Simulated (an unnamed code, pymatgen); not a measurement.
## Powder pattern of HAuS2

```
sample
1.0
    4.5314041400     0.0000000000     0.0000000000
   -1.1225929600     5.7541075700     0.0000000000
   -0.0035656400    -0.3988132200     6.2754227000
Au S H
2 4 2
Direct
0.50000000 0.50000000 0.50000000
0.00000000 0.50000000 0.00000000
0.90092000 0.72589000 0.31353000
0.31441000 0.28814000 0.17654000
0.09908000 0.27411000 0.68647000
0.68559000 0.71186000 0.82346000
0.91272000 0.87831000 0.74719000
0.08728000 0.12169000 0.25281000
```

A made-up structure: cell and coordinates come from a PBE relaxation of a made-up starting structure.

Q: Which lines appear with Ag Kα (mean) X-rays, λ = 0.560885 Å between 1° and 13°, and how strong are they (all lines; no thermal factor)?

```csv
2θ (°),d (Å),I,hkl
5.123,6.2754,0.0,001
5.598,5.7425,100.0,010
7.231,4.4472,0.4,100
7.347,4.3770,0.0,0 1 -1
7.828,4.1087,0.0,011
8.254,3.8967,2.7,1 -1 0
8.812,3.6504,30.1,1 0 -1
8.919,3.6069,22.9,101
9.579,3.3587,33.3,1 -1 1
9.858,3.2641,15.3,-1 1 1
9.965,3.2289,1.6,110
10.256,3.1377,13.2,002
11.003,2.9251,27.9,1 1 -1
11.210,2.8713,8.6,020
11.374,2.8300,8.9,0 1 -2
11.414,2.8201,11.7,111
12.000,2.6828,22.6,012
12.031,2.6759,0.0,0 2 -1
12.124,2.6555,0.4,1 -2 0
12.484,2.5793,0.2,1 0 -2
12.626,2.5505,0.0,021
12.635,2.5486,0.9,102
12.925,2.4917,17.2,1 -2 1
12.971,2.4829,0.1,1 -1 2
```

The strongest lines are 010 at 5.60°, 1 -1 1 at 9.58° and 1 0 -1 at 8.81°. Calculated with pymatgen: kinematic powder X-ray diffraction, neutral independent atoms without anomalous dispersion, Lorentz-polarisation factor of an unpolarised beam without monochromator.

Intensity goes as |F|² × multiplicity × Lorentz-polarisation factor, with F = Σ f exp(−B s²) × Σ exp 2πi(hx + ky + lz) over the elements, s = sin θ/λ (f in electrons):

| hkl | s (Å⁻¹) | Au: f·T × phase sum | S: f·T × phase sum | H: f·T × phase sum | abs F | m | LP | I |
| --- | --- | --- | --- | --- | --- | --- | --- | --- |
| 010 | 0.087 | 75.98 × (-2.00) | 14.56 × (-0.78) | 0.85 × (1.44) | 162.0 | 2 | 835.7 | 100.0 |
| -1 1 1 | 0.153 | 71.13 × (-2.00) | 12.48 × (2.46) | 0.63 × (-0.46) | 111.8 | 2 | 267.9 | 15.3 |
| 1 1 -1 | 0.171 | 69.69 × (-2.00) | 11.94 × (-2.56) | 0.57 × (1.92) | 168.9 | 2 | 214.6 | 27.9 |

For 010, |F| is 76 % of what all atoms in phase would give; for -1 1 1 it is 58 %.

Q: Which lines appear with neutrons of λ = 1.622 Å between 1° and 35°, and how strong are they (lines of intensity 2 or more; isotropic B of 1.09 Å² (Au), 1.86 Å² (S) and 2.54 Å² (H))?

```csv
2θ (°),d (Å),I,hkl
16.238,5.7425,100.0,010
21.356,4.3770,3.3,0 1 -1
22.768,4.1087,2.6,011
25.673,3.6504,8.4,1 0 -1
25.988,3.6069,16.5,101
27.946,3.3587,27.7,1 -1 1
28.773,3.2641,2.8,-1 1 1
29.093,3.2289,6.3,110
29.958,3.1377,13.1,002
32.193,2.9251,42.1,1 1 -1
```

The strongest lines are 010 at 16.24°, 1 1 -1 at 32.19° and 1 -1 1 at 27.95°. Calculated with pymatgen: kinematic powder neutron diffraction, constant wavelength, bound coherent scattering lengths of natural elements, Lorentz factor 1/(sin² θ cos θ), nuclear scattering alone.

Scattering powers: Au Z = 79, b = 7.63 fm, S Z = 16, b = 2.847 fm and H Z = 1, b = -3.739 fm. H scatters neutrons with a negative length.

Natural hydrogen adds a large incoherent background, which is why such samples are usually deuterated.

Measured cost of the runs behind these results (HAuS2), all on 4 threads of Intel Xeon Platinum 8559C (Emerald Rapids), shared host:

| program | run | level | atoms | k-mesh | cutoff | wall time |
| --- | --- | --- | --- | --- | --- | --- |
| pymatgen | X-ray powder pattern | – | – | – | – | 1.3 s |
| pymatgen | neutron powder pattern | – | – | – | – | 1.1 s |
| unnamed code | cell relaxation | PBE | 8 | 6×5×4 | 420 eV | 77 s |

[Logs are printed without paths, hosts, clocks, repeated set-up lines and the standing remarks that a program may print on its own settings, such as how far it seeks lower states.]

[A formula made up here can match a known compound.]
